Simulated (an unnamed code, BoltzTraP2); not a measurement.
## LuAlN2 (invented, CuAu-ordered zincblende type): band edges, effective masses and transport

Aim: where do the bands of LuAlN2 (invented, CuAu-ordered zincblende type) have their extrema, how heavy are electrons and holes, and what Seebeck coefficient follows?

Main program and level: unnamed code; DFT PBE, scalar-relativistic, plane waves, PAW.

## (1) The starting structure

The structure is tetragonal, space group P-4m2 (No. 115). Conventional cell: a = 3.597 Å, b = 3.597 Å, c = 5.087 Å, α = 90.00°, β = 90.00°, γ = 90.00°. Nearest to Al lie 4 N at 2.20 Å. Lu has 4 N at 2.20 Å nearest. N has 2 Al at 2.20 Å and 2 Lu at 2.20 Å nearest. Farther neighbours and most contacts between anions are not listed.

As a file:

```cif
data_structure
_symmetry_space_group_name_H-M 'P-4m2'
_symmetry_Int_Tables_number 115
_cell_length_a 3.5969
_cell_length_b 3.5969
_cell_length_c 5.0868
_cell_angle_alpha 90.000
_cell_angle_beta 90.000
_cell_angle_gamma 90.000
_cell_volume 65.81
loop_
_atom_site_label
_atom_site_type_symbol
_atom_site_symmetry_multiplicity
_atom_site_Wyckoff_symbol
_atom_site_fract_x
_atom_site_fract_y
_atom_site_fract_z
_atom_site_occupancy
Al1 Al 1 a 0.00000 0.00000 0.00000 1
Lu1 Lu 1 c 0.50000 0.50000 0.50000 1
N1 N 2 g 0.00000 0.50000 0.25000 1
```

## (2) A first look on a coarse mesh

A cheap first run: it tells metal from semiconductor and sets the mesh and the occupations of what follows.

Contents of input.yaml:

```yaml
crystal:
  lattice:
    - [3.59691, 0.0, 0.0]
    - [0.0, 3.59691, 0.0]
    - [0.0, 0.0, 5.0868]
  atoms:
    - { symbol: Al, position: [0.0, 0.0, 0.0] }
    - { symbol: Lu, position: [0.5, 0.5, 0.5] }
    - { symbol: "N", position: [0.0, 0.5, 0.25] }
    - { symbol: "N", position: [0.5, 0.0, 0.75] }
kpoints:
  mp_grid: { grid: [6, 6, 4] }
hamiltonian:
  xc: pbe
scf:
  occupations: { method: gaussian, width: 0.1 }
output:
  forces: true
  stress: true
  eigenvalues: true
```

Started as:

```
dft run input.yaml --threads 2 --pin off --max-ram 5120MiB --backend cpu --events-out ev --progress --plain --runs-dir out
```

Numbers of over 12 decimals in the logs are rounded to 6 here.

The program printed:

```text
Engine: dft, x86_64-unknown-linux-gnu
Pseudopotentials: kind: paw
Pseudopotential: Al, paw, valence charge 3, recommended cutoff 420 eV (normal), Al.paw
Pseudopotential: Lu, paw, valence charge 25, recommended cutoff 420 eV (normal), Lu.paw
Pseudopotential: N, paw, valence charge 5, recommended cutoff 420 eV (normal), N.paw
Functional definition: PBE
  parameter kappa = 0.804
  parameter beta = 0.066725
  exchange = pbe_x(kappa = kappa, mu = beta*pi^2/3)
  correlation = pbe_c(beta = beta)
Crystal: 4 atoms, lattice volume = 65.812 Å³
Basis set: ecut = 420 eV, 1281 PW (Γ), exchange–correlation on 50×50×72 points (8 copies of the dense FFT grid, shifted against one another)
Bands: 23, of which v1, the nominal top of the filled ones, is band 19 counted from 1 (18 counted from 0)
Symmetry: 8 space group operations
Space group: P-4m2 (ITA 115), of the structure as read, at distance tolerance 4.0e-5 Å
k-points: 30 of 144 (time reversal used)
Non-local potential: Al, projectors of the file, l = 0: 2, l = 1: 2, l = 2: 1
Non-local potential: Lu, projectors of the file, l = 0: 3, l = 1: 2, l = 2: 2, l = 3: 3
Non-local potential: N, projectors of the file, l = 0: 2, l = 1: 2, l = 2: 1
PAW form: soft (Blöchl's): semilocal exchange-correlation on the pseudo side does not see the compensation charge
PAW one-centre angular grid: Al, 110 points (default); XC on 64 Gauss nodes
PAW one-centre angular grid: Lu, 590 points (default); XC on 64 Gauss nodes
PAW one-centre angular grid: N, 110 points (default); XC on 64 Gauss nodes
Initial density: superposition of atomic densities (neutral atoms: chi_scale 0, normalization atom), corrected by the library's trained network
Initial wavefunctions: pseudopotential atomic-orbital guess
Functional: x = pbe(κ = 0.804, μ = 0.219515), c = pbe(β = 0.066725)
SCF iter   1: F=—  HF=-16041.837690 eV  |F-HF|=—  |Δ(HF+E_count)|=         —  Δρ=2.58e-3  dr2=2.90e-3  ethr=1.77e-3  ⟨swp⟩=6.5  Hψ=3849  notcnv=0
preconditioner: auto → Resta (q_TF=auto, 2.490 Å⁻¹)  ε∞=6.5  [insulator: Δε(μ)=1.063 eV  Ē_g=11.666 eV  σ=0.100 eV  W_gap=1.00  n_scr=20 (ndim 8)  ℏωp=27.5 eV  f_vac=0.000  D(μ)=0.00/eV (n_scr^D=0)  ε∞_Penn≈6.5]
SCF iter   2: F=—  HF=-16041.835988 eV  |F-HF|=—  |Δ(HF+E_count)|=   1.70e-3  Δρ=1.07e-3  dr2=6.07e-4  ethr=7.62e-6  ⟨swp⟩=3.1  Hψ=2041  notcnv=0
SCF iter   3: F=—  HF=-16041.836182 eV  |F-HF|=—  |Δ(HF+E_count)|=   1.94e-4  Δρ=5.94e-4  dr2=2.52e-4  ethr=1.60e-6  ⟨swp⟩=2.6  Hψ=1424  notcnv=0
SCF iter   4: F=—  HF=-16041.836169 eV  |F-HF|=—  |Δ(HF+E_count)|=   1.27e-5  Δρ=2.62e-4  dr2=4.57e-5  ethr=6.64e-7  ⟨swp⟩=2.6  Hψ=1506  notcnv=0
SCF iter   5: F=—  HF=-16041.836277 eV  |F-HF|=—  |Δ(HF+E_count)|=   1.08e-4  Δρ=1.14e-4  dr2=1.05e-5  ethr=1.20e-7  ⟨swp⟩=2.4  Hψ=1324  notcnv=0
SCF iter   6: F=—  HF=-16041.836284 eV  |F-HF|=—  |Δ(HF+E_count)|=   7.46e-6  Δρ=4.69e-5  dr2=1.86e-6  ethr=2.77e-8  ⟨swp⟩=2.0  Hψ=1226  notcnv=0
SCF iter   7: F=—  HF=-16041.836284 eV  |F-HF|=—  |Δ(HF+E_count)|=   3.36e-7  Δρ=1.24e-5  dr2=1.07e-7  ethr=4.89e-9  ⟨swp⟩=2.1  Hψ=1211  notcnv=0
SCF iter   8: F=-16041.836284 eV  HF=-16041.836284 eV  |F-HF|=1.17e-8  |Δ(HF+E_count)|=   1.12e-7  Δρ=5.50e-6  dr2=1.69e-8  ethr=2.63e-10  ⟨swp⟩=8.1  Hψ=4240  notcnv=0
SCF 1 converged in 8 iterations: F = -16041.836284 eV  dr2 = 1.69e-8
  greatest PAW one-centre occupation: 0.998 electrons in one spin orbital (limit 2), on the Lu atom at site 1 (counted from 0), in its partial waves of l = 0
SCF converged after 8 iterations
Free energy (F): -16041.836284 eV
Harris-Foulkes:  -16041.836284 eV  (|F-HF|=1.17e-8)
Internal energy: -16041.836284 eV  (E = F + TS)
E sigma→0 (E₀):  -16041.836284 eV
Fermi energy:    8.372407 eV
--- Per-component energies (eV) ---
  E_band       = -59.823557
  E_kinetic    = 696.544212
  E_local      = -8661.682549  (includes V_loc(G=0)·N_el)
  E_nonlocal   = 674.274305
  E_hartree    = 3678.744828
  E_xc         = -377.156229
  E_vxc        = -438.746753  (∫ρ·V_xc dr)
  E_paw        = -8094.120379  (= ΣΔE_a)
  E_vpaw       = 312.296598  (= ΣTr[D̂ρ^β])
  E_aug_tail   = 0.000204  (compensation charges beyond the density's cutoff)
  E_ewald      = -3958.440676
  E_smearing   = -0.000000  (= −TS)
  E_closure    = -0.000000  (closes the sum)
  Σ components = -16041.836284   (vs F -16041.836284, Δ=0.00e0)
--- Forces (eV/Å), atoms counted from 1 ---
  atom   1  Al    -0.00000000     0.00000000     0.00000000
  atom   2  Lu    -0.00000000     0.00000000     0.00000000
  atom   3  N     -0.00000000     0.00000000    -2.07108347
  atom   4  N      0.00000000     0.00000000     2.07108347
  max |Σ_I F_I| component: 4.44e-16 eV/Å
--- Stress (GPa, compression-positive) ---
      -14.847766       0.000000       0.000000
        0.000000     -14.847766       0.000000
        0.000000       0.000000     -15.805851
  P = ⅓ Tr σ = -15.1671 GPa (-151.671 kbar)
--- Band table (eV; the first three rows and the last of 30) ---
  k-point 0: bands = [... 15 lower, 6.8155, 6.8155, 7.0111, 7.0111, 8.9095, 10.5065, 13.3976, 14.8584]
  k-point 1: bands = [... 15 lower, 6.4512, 6.4512, 7.4234, 7.4234, 9.7717, 11.0229, 13.6057, 14.8866]
  k-point 2: bands = [... 15 lower, 6.2782, 6.2782, 7.6447, 7.6447, 11.0165, 11.5680, 13.3278, 13.6783]
  k-point 29: bands = [... 15 lower, 6.7200, 6.7686, 6.7686, 6.8232, 11.0637, 11.0637, 13.6236, 14.1547]
```

The job ended after 3.8 s (2 threads of Intel Xeon Platinum 8488C (Sapphire Rapids), shared host; peak memory 0.43 GiB).

A gap read on the k-mesh alone can miss the band edges.

Numbers from this step:

* free energy: -16041.8363 eV
* pressure: -15.17 GPa
* energy per atom: -4010.4591 eV
* volume per atom: 16.45 Å³
* VBM k: -0.5, -0.5, 0
* CBM k: 0, 0, 0
* gap on the ground-state mesh: 1.074 eV
* direct gap on the ground-state mesh: 1.898 eV

Force by atom:

```tsv
atom	x (eV/Å)	y (eV/Å)	z (eV/Å)	size
Al1	0.00	0.00	0.00	0.00
Lu2	0.00	0.00	0.00	0.00
N3	0.00	0.00	-2.07	2.07
N4	0.00	0.00	2.07	2.07
```

The cell starts stretched (-15.2 GPa), and the mesh shows a gap of 1.07 eV.

## (3) Rough relaxation

The start is far from rest, so a rough relaxation on the coarse mesh comes first.

Edit input.yaml of step 2 so:

```diff
@@ -20 +20,6 @@
   eigenvalues: true
+relax:
+  adjacent_minimum: "off"
+  f_tol: 0.05
+  max_steps: 80
+  cell: { stress_tol: 0.5 }
```

The program printed:

```text
[...]
Crystal: 4 atoms, lattice volume = 65.812 Å³
Basis set: ecut = 420 eV, 1281 PW (Γ), exchange–correlation on 50×50×72 points (8 copies of the dense FFT grid, shifted against one another)
Bands: 23, of which v1, the nominal top of the filled ones, is band 19 counted from 1 (18 counted from 0)
Symmetry: 8 space group operations
[...]
k-points: 30 of 144 (time reversal used)
[...]
SCF iter   1: F=—  HF=-16041.837690 eV  |F-HF|=—  |Δ(HF+E_count)|=         —  Δρ=2.58e-3  dr2=2.90e-3  ethr=1.77e-3  ⟨swp⟩=6.5  Hψ=3849  notcnv=0
[...]
SCF iter   8: F=-16041.836284 eV  HF=-16041.836284 eV  |F-HF|=1.17e-8  |Δ(HF+E_count)|=   1.12e-7  Δρ=5.50e-6  dr2=1.69e-8  ethr=2.63e-10  ⟨swp⟩=8.1  Hψ=4240  notcnv=0
SCF 1 converged in 8 iterations: F = -16041.836284 eV  dr2 = 1.69e-8
[...]
relax step   1: F+E_penalty+E_count = -16041.83628448 eV  Δ(F+E_penalty+E_count) = +0.000e0 eV  max|allowed force component| = 2.071e0 eV/Å  Δτ_max = 0.0000 Å  P = -15.167 GPa  Ω = 65.812 Å³  (8 SCF iters, dr2 threshold 1.00e-7 eV, accepted)
Crystal: 4 atoms, lattice volume = 57.672 Å³
Basis set: ecut = 420 eV, 1117 PW (Γ), exchange–correlation on 50×50×72 points (8 copies of the dense FFT grid, shifted against one another)
[...]
iter 1 solved again at ethr=9.66e-4 eV; its pass at ethr=3.10e-3 eV (dr2=3.67e-1 eV) is discarded
[...]
SCF iter   7: F=-16042.839244 eV  HF=-16042.839244 eV  |F-HF|=7.42e-8  |Δ(HF+E_count)|=   4.85e-7  Δρ=2.84e-5  dr2=1.43e-7  ethr=1.05e-9  ⟨swp⟩=10.4  Hψ=4916  notcnv=0
SCF 2 converged in 7 iterations: F = -16042.839244 eV  dr2 = 1.43e-7
relax step   2: F+E_penalty+E_count = -16042.83924448 eV  Δ(F+E_penalty+E_count) = -1.003e0 eV  max|allowed force component| = 7.878e-1 eV/Å  Δτ_max = 0.1383 Å  P = -6.253 GPa  Ω = 57.672 Å³  energy of the carried Pulay correction = +1.796e-2 eV  (7 SCF iters, dr2 threshold 4.00e-7 eV, accepted)
Crystal: 4 atoms, lattice volume = 52.991 Å³
Basis set: ecut = 420 eV, 1041 PW (Γ), exchange–correlation on 50×50×72 points (8 copies of the dense FFT grid, shifted against one another)
[...]
SCF iter   7: F=-16042.921781 eV  HF=-16042.921781 eV  |F-HF|=1.30e-8  |Δ(HF+E_count)|=   6.02e-7  Δρ=9.71e-6  dr2=2.02e-8  ethr=1.05e-9  ⟨swp⟩=7.4  Hψ=3887  notcnv=0
SCF 3 converged in 7 iterations: F = -16042.921781 eV  dr2 = 2.02e-8
relax step   3: F+E_penalty+E_count = -16042.92178130 eV  Δ(F+E_penalty+E_count) = -8.254e-2 eV  max|allowed force component| = 4.788e-1 eV/Å  Δτ_max = 0.0807 Å  P = +4.310 GPa  Ω = 52.991 Å³  energy of the carried Pulay correction = +2.940e-2 eV  (7 SCF iters, dr2 threshold 4.00e-7 eV, accepted)
[...]
relax step   4: F+E_penalty+E_count = -16042.95379849 eV  Δ(F+E_penalty+E_count) = -3.202e-2 eV  max|allowed force component| = 5.377e-2 eV/Å  Δτ_max = 0.0288 Å  P = -0.331 GPa  Ω = 54.753 Å³  energy of the carried Pulay correction = +2.499e-2 eV  (6 SCF iters, dr2 threshold 4.00e-7 eV, accepted)
[...]
relax step   5: F+E_penalty+E_count = -16042.95440524 eV  Δ(F+E_penalty+E_count) = -6.067e-4 eV  max|allowed force component| = 1.933e-2 eV/Å  Δτ_max = 0.0049 Å  P = -0.080 GPa  Ω = 54.633 Å³  energy of the carried Pulay correction = +2.529e-2 eV  (6 SCF iters, dr2 threshold 1.81e-7 eV, accepted)
Basis set: ecut = 420 eV, 1055 PW (Γ), exchange–correlation on 48×48×64 points (8 copies of the dense FFT grid, shifted against one another)
[...]
SCF iter   6: F=-16042.943501 eV  HF=-16042.943501 eV  |F-HF|=5.82e-11  |Δ(HF+E_count)|=   6.95e-9  Δρ=5.88e-7  dr2=1.93e-10  ethr=8.13e-12  ⟨swp⟩=5.3  Hψ=4261  notcnv=0
SCF 6 converged in 6 iterations: F = -16042.943501 eV  dr2 = 1.93e-10
relax step   6: F+E_penalty+E_count = -16042.94350123 eV  Δ(F+E_penalty+E_count) = +1.090e-2 eV  max|allowed force component| = 1.799e-2 eV/Å  Δτ_max = 0.0000 Å  P = -0.426 GPa  Ω = 54.633 Å³  stress off target by 4.35e-1 GPa  SCF on the basis re-selected at this cell (its energy is not comparable with the rows above)  (6 SCF iters)
basis re-selected at this cell: Δ(F+E_penalty+E_count) = +1.090e-2 eV, ΔP = -0.346 GPa vs the last step (what re-selecting the basis moved, of the pressure what is left beyond the Pulay correction that the steps carried, after the strain that the cell walked since its last selection, with what the two solves' SCF thresholds leave and, on support functions, any second-order correction that the steps lacked; it is no measure of the basis error at this ecutwfc). The dense FFT grid was sized anew with the basis: this SCF ran on 24×24×32 points, the steps before it on 25×25×36, so part of this shift can come from that change (see relax.cell in the input reference). [rest of the remark cut]
SCF converged after 6 iterations
Free energy (F): -16042.943501 eV
[...]
Internal energy: -16042.943501 eV  (E = F + TS)
E sigma→0 (E₀):  -16042.943501 eV
Fermi energy:    11.420716 eV
[...]
--- Forces (eV/Å), atoms counted from 1 ---
  atom   1  Al     0.00000000    -0.00000000    -0.00000000
  atom   2  Lu     0.00000000    -0.00000000    -0.00000000
  atom   3  N     -0.00000000     0.00000000     0.01798641
  atom   4  N     -0.00000000     0.00000000    -0.01798641
  max |Σ_I F_I| component: 3.49e-16 eV/Å
--- Stress (GPa, compression-positive) ---
       -0.435142       0.000000       0.000000
        0.000000      -0.435142       0.000000
        0.000000       0.000000      -0.406447
  P = ⅓ Tr σ = -0.4256 GPa (-4.256 kbar)
--- Band table (eV; the first three rows and the last of 30) ---
  k-point 0: bands = [... 15 lower, 8.7201, 9.1528, 9.4638, 9.4638, 12.1577, 12.2073, 16.0323, 17.7679]
  k-point 1: bands = [... 15 lower, 8.3904, 8.4461, 9.8715, 9.8715, 12.9073, 13.3423, 15.9708, 17.8067]
  k-point 2: bands = [... 15 lower, 8.1894, 8.1894, 10.1533, 10.1533, 14.4764, 14.6054, 14.9283, 17.2996]
  k-point 29: bands = [... 15 lower, 8.7099, 9.0301, 9.0301, 9.2392, 13.6260, 13.6260, 15.1538, 18.3691]
--- Relaxed structure (5 steps of the walk, 5 accepted, 1 SCFs on fresh bases) ---
  F+E_penalty+E_count = -16042.94350123 eV   max|allowed force component| = 1.799e-2 eV/Å   (the final SCF, on the basis selected at the relaxed cell)
  cell:  # Å, volume = 54.6330 Å³
    - [3.383412, 0.0, 0]
    - [0.0, 3.383412, 0.0]
    - [0, 0.0, 4.772489]
  atoms:
    - { symbol: Al, position: [0, 0.0, 0] }
    - { symbol: Lu, position: [0.5, 0.5, 0.5] }
    - { symbol: N, position: [0, 0.5, 0.211619] }
    - { symbol: N, position: [0.5, 0.0, 0.788381] }
```

The job ended after 23 s (2 threads; peak memory 0.43 GiB).

The steps of the relaxation:

```tsv
step	energy less that of the first step (eV)	largest force component (eV/Å)	pressure (GPa)	volume (Å³)
1	0.0000	2.0711	-15.17	65.81
2	-1.0030	0.7878	-6.25	57.67
3	-1.0855	0.4788	4.31	52.99
4	-1.1175	0.0538	-0.33	54.75
5	-1.1181	0.0193	-0.08	54.63
6*	-1.1072	0.0180	-0.43	54.63
```

Relaxation steps marked * repeat the geometry before them on a plane-wave basis chosen anew for their cell, so energy and pressure can jump there.

Forces are held to the 8 operations that the run works with; a distortion that breaks them can't arise in this run.

```tsv
conventional cell, symmetrised	before	after	change
a (Å)	3.597	3.383	-5.9 %
b (Å)	3.597	3.383	-5.9 %
c (Å)	5.087	4.772	-6.2 %
volume (Å³/atom)	16.45	13.66	-17.0 %
```

The atoms that moved most (Å, as changes of fractional coordinates times the final cell):

```tsv
atom	dx	dy	dz	length
N3	0.000	0.000	-0.183	0.183
N4	0.000	0.000	0.183	0.183
```

The relaxed structure:

```xyz
4
Lattice="3.3834 0.0000 0.0000 0.0000 3.3834 0.0000 0.0000 0.0000 4.7725" Properties=species:S:1:pos:R:3 pbc="T T T"
Al    0.0000    0.0000    0.0000
Lu    1.6917    1.6917    2.3862
N     0.0000    1.6917    1.0100
N     1.6917    0.0000    3.7625
```

Numbers from this step:

| Quantity | Value |
| --- | --- |
| free energy | -16042.9435 eV |
| pressure | -0.4256 GPa |
| energy per atom | -4010.7359 eV |
| volume per atom | 13.66 Å³ |
| gap on the ground-state mesh | 1.474 eV |
| direct gap on the ground-state mesh | 2.694 eV |

The relaxation ends with a largest force component of 0.018 eV/Å and a pressure of -0.43 GPa.

## (4) Relaxation

Gaps and masses hang on the geometry, which is therefore relaxed at this level first.

Contents of input.yaml:

```yaml
crystal:
  lattice:
    - [3.3834123881, 0.0, 0.0]
    - [0.0, 3.3834123881, 0.0]
    - [0.0, 0.0, 4.7724889317]
  atoms:
    - { symbol: Al, position: [0.0, 0.0, 0.0] }
    - { symbol: Lu, position: [0.5, 0.5, 0.5] }
    - { symbol: "N", position: [0.0, 0.5, 0.2116192995] }
    - { symbol: "N", position: [0.5, 0.0, 0.7883807005] }
kpoints:
  mp_grid: { grid: [8, 8, 6] }
hamiltonian:
  xc: pbe
scf:
  occupations: { method: gaussian, width: 0.02 }
output:
  forces: true
  stress: true
  eigenvalues: true
relax:
  adjacent_minimum: "off"
  f_tol: 0.005
  max_steps: 80
  cell: { stress_tol: 0.05 }
```

The program printed:

```text
[...]
Crystal: 4 atoms, lattice volume = 54.633 Å³
Basis set: ecut = 420 eV, 1055 PW (Γ), exchange–correlation on 48×48×64 points (8 copies of the dense FFT grid, shifted against one another)
Bands: 23, of which v1, the nominal top of the filled ones, is band 19 counted from 1 (18 counted from 0)
Symmetry: 8 space group operations
[...]
k-points: 60 of 384 (time reversal used)
[...]
--- Relaxed structure (3 steps of the walk, 3 accepted, 1 SCFs on fresh bases) ---
[...]
cell:  # Å, volume = 54.4893 Å³
    - [3.379555, 0.0, -2.882646680875287e-19]
    - [0.0, 3.379555, 0.0]
    - [-4.066131408298324e-19, 0.0, 4.770814]
  atoms:
    - { symbol: Al, position: [0, 0, 0] }
    - { symbol: Lu, position: [0.5, 0.5, 0.500000] }
    - { symbol: N, position: [0, 0.5, 0.211787] }
    - { symbol: N, position: [0.5, 0, 0.788213] }
[key lines of the parts left out:]
SCF converged after 6 iterations
Free energy (F): -16042.944701 eV
Fermi energy:    11.463621 eV
P = ⅓ Tr σ = -0.0169 GPa (-0.169 kbar)
```

Elapsed: 16 s, on 2 threads; peak memory 0.48 GiB.

Step by step:

```tsv
step	energy less that of the first step (eV)	largest force component (eV/Å)	pressure (GPa)	volume (Å³)
1	0.0000	0.0184	-0.42	54.63
2	-0.0005	0.0164	-0.01	54.50
3	-0.0006	0.0021	-0.01	54.49
4*	-0.0002	0.0020	-0.02	54.49
```

Relaxation steps marked * repeat the geometry before them on a plane-wave basis chosen anew for their cell, so energy and pressure can jump there.

Forces are held to the 8 operations that the run works with; a distortion that breaks them can't arise in this run.

```tsv
conventional cell, symmetrised	before	after	change
a (Å)	3.383	3.380	-0.1 %
b (Å)	3.383	3.380	-0.1 %
c (Å)	4.772	4.771	-0.0 %
volume (Å³/atom)	13.66	13.62	-0.3 %
```

The relaxed structure:

```xyz
4
Lattice="3.3796 0.0000 0.0000 0.0000 3.3796 0.0000 0.0000 0.0000 4.7708" Properties=species:S:1:pos:R:3 pbc="T T T"
Al    0.0000    0.0000    0.0000
Lu    1.6898    1.6898    2.3854
N     0.0000    1.6898    1.0104
N     1.6898    0.0000    3.7604
```

Numbers from this step:

```yaml
free_energy: -16042.9447 eV
pressure: -0.01687 GPa
energy_per_atom: -4010.7362 eV
volume_per_atom: 13.62 Å³
gap_on_the_ground_state_mesh: 1.486 eV
direct_gap_on_the_ground_state_mesh: 2.710 eV
```

## (5) Tight relaxation

The runs that follow take small differences, which need a base closer to rest than an ordinary relaxation gives.

input.yaml, the sections that differ from step 4:

```yaml
crystal:
  lattice:
    - [3.3795546687, 0.0, 0.0]
    - [0.0, 3.3795546687, 0.0]
    - [0.0, 0.0, 4.7708141388]
  atoms:
    - { symbol: Al, position: [0.0, 0.0, 0.0] }
    - { symbol: Lu, position: [0.5, 0.5, 0.5] }
    - { symbol: "N", position: [0.0, 0.5, 0.2117866484] }
    - { symbol: "N", position: [0.5, 0.0, 0.7882133516] }
scf:
  occupations: { method: fixed }
relax:
  adjacent_minimum: "off"
  f_tol: 0.001
  max_steps: 60
  cell: { stress_tol: 0.01 }
# kpoints, hamiltonian, output: as in step 4
```

The program printed:

```text
[...]
Crystal: 4 atoms, lattice volume = 54.489 Å³
Basis set: ecut = 420 eV, 1055 PW (Γ), exchange–correlation on 48×48×64 points (8 copies of the dense FFT grid, shifted against one another)
Bands: 23, of which v1, the nominal top of the filled ones, is band 19 counted from 1 (18 counted from 0)
Symmetry: 8 space group operations
[...]
k-points: 60 of 384 (time reversal used)
[...]
--- Relaxed structure (3 steps of the walk, 3 accepted, 2 SCFs on fresh bases) ---
[...]
cell:  # Å, volume = 54.4824 Å³
    - [3.379150, 0.0, 0]
    - [0.0, 3.379150, 0.0]
    - [0, 0.0, 4.771353]
  atoms:
    - { symbol: Al, position: [0, 0.0, 0.0] }
    - { symbol: Lu, position: [0.5, 0.5, 0.500000] }
    - { symbol: N, position: [0, 0.5, 0.211770] }
    - { symbol: N, position: [0.5, 0.0, 0.788230] }
[key lines of the parts left out:]
SCF converged after 9 iterations
Free energy (F): -16042.944701 eV
Fermi energy:    10.722380 eV
P = ⅓ Tr σ = 0.0001 GPa (0.001 kbar)
```

The job ended after 30 s (2 threads; peak memory 0.47 GiB).

Little changed from the start: no atom moved by 0.005 Å and no cell edge by 0.1 %.

This step gave:

| Quantity | Value |
| --- | --- |
| pressure | 1.17e-4 GPa |
| gap on the ground-state mesh | 1.487 eV |

(Part 1 of 3 ends here.)

[Launcher and loader lines and one remark on files are left out of these logs.]

[Logs are printed without paths, hosts, clocks, repeated set-up lines and the standing remarks that a program may print on its own settings, such as how far it seeks lower states.]

[Hosts, paths, dates, database ids (printed as entryN), source tags and the programs' standing remarks are cut or masked in the printed files.]
